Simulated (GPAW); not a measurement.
Consider zinc-blende (ZnTe)1-x(CdTe)x, x = 0.875.

```xyz
16
Lattice="0.0000 6.4339 6.4339 6.4339 0.0000 6.4339 6.4339 6.4339 0.0000" Properties=species:S:1:pos:R:3 pbc="T T T"
Zn    0.0205    6.4327    6.4394
Te    1.5482    1.5541    1.5465
Cd    3.2317    3.2396    0.0301
Te    4.9017    4.9084    1.5611
Cd    3.2277    0.0288    3.2217
Te    4.9021    1.5456    4.8995
Cd    6.4269    3.2240    3.2301
Te    8.0580    4.8341    4.8285
Cd    6.4286    9.6462    3.2189
Te    1.5416    4.8813    4.8907
Cd    3.2079    6.4307    3.2282
Te    4.8208    8.0436    4.8387
Cd    3.2194    3.2158    6.4263
Te    4.8238    4.8306    8.0399
Cd    6.4412    6.4303    6.4314
Te    8.0367    8.0468    8.0463
```

Absorber: atom 2, with 1 Zn at 2.67 Å and 3 Cd at 2.82 Å (distorted tetrahedral). Method: GPAW, LDA, excited-electron core hole (neutral cell), 16-atom cell with 9.1 Å between holes, 3×3×3 k points, dipole transitions, Gaussian full width 9.89 eV.

**Question.** Predict the near-edge structure at the Te K edge.

Main maxima up to 24 eV above the zero (height): 7.0 eV (1.12). A K edge sees empty p states on the absorber. 

The Te K spectrum (energy from the bottom of the conduction band, which holds the excited electron; intensity scaled to a mean of 1 over the first 20 eV):

```tsv
E (eV)	intensity
-2.0	0.34
-1.5	0.39
-1.0	0.45
-0.5	0.51
0.0	0.58
0.5	0.64
1.0	0.70
1.5	0.76
2.0	0.82
2.5	0.88
3.0	0.93
3.5	0.98
4.0	1.02
4.5	1.05
5.0	1.08
5.5	1.10
6.0	1.11
6.5	1.12
7.0	1.12
7.5	1.12
8.0	1.11
8.5	1.10
9.0	1.09
9.5	1.08
10.0	1.06
10.5	1.05
11.0	1.04
11.5	1.02
12.0	1.01
12.5	1.01
13.0	1.00
13.5	1.00
14.0	1.00
14.5	1.00
15.0	1.00
15.5	1.00
16.0	1.00
16.5	1.01
17.0	1.01
17.5	1.01
18.0	1.02
18.5	1.02
19.0	1.02
19.5	1.02
20.0	1.02
20.5	1.02
21.0	1.02
21.5	1.02
22.0	1.02
22.5	1.02
23.0	1.01
23.5	1.01
24.0	1.02
24.5	1.02
25.0	1.02
25.5	1.02
26.0	1.02
26.5	1.02
27.0	1.02
27.5	1.02
28.0	1.02
28.5	1.01
29.0	1.00
29.5	0.99
```

The script folds with a Gaussian, whereas the core hole's own line is a Lorentzian, so the onset is too steep and the first peak too high. Lifetime broadening is put in by hand, and intensities beyond about 20 eV depend on it and on the partial waves.

Measured cost of the runs behind these results (GPAW, LDA, ZnCd7Te8, 16 atoms, cutoff 400 eV), all on 4 MPI ranks of AMD EPYC 7B13 (Zen 3), shared host:

| run | k-mesh | spectrum's k-mesh | empty bands | core hole | wall time |
| --- | --- | --- | --- | --- | --- |
| SCF | 2×2×2 | – | – | – | 41 s |
| core-level spectrum | 3×3×3 | 3×3×3 | 271 | XCH | 5.4 min |

[Banner, clock and machine lines of the logs are left out without a mark of their own.]

[Logs are printed without paths, hosts, clocks, repeated set-up lines and the standing remarks that a program may print on its own settings, such as how far it seeks lower states.]

[Hosts, paths, dates, database ids (printed as entryN), source tags and the programs' standing remarks are cut or masked in the printed files.]

[Lists of maxima count a maximum above −3 eV only where it reaches 4 % of the highest in the window and stands out from its surroundings by 2 % of it (1.5 % where it reaches 55 %); shoulders and weaker maxima are passed over, and of the rest the first, up to two pre-edge ones and the few strongest are named.]
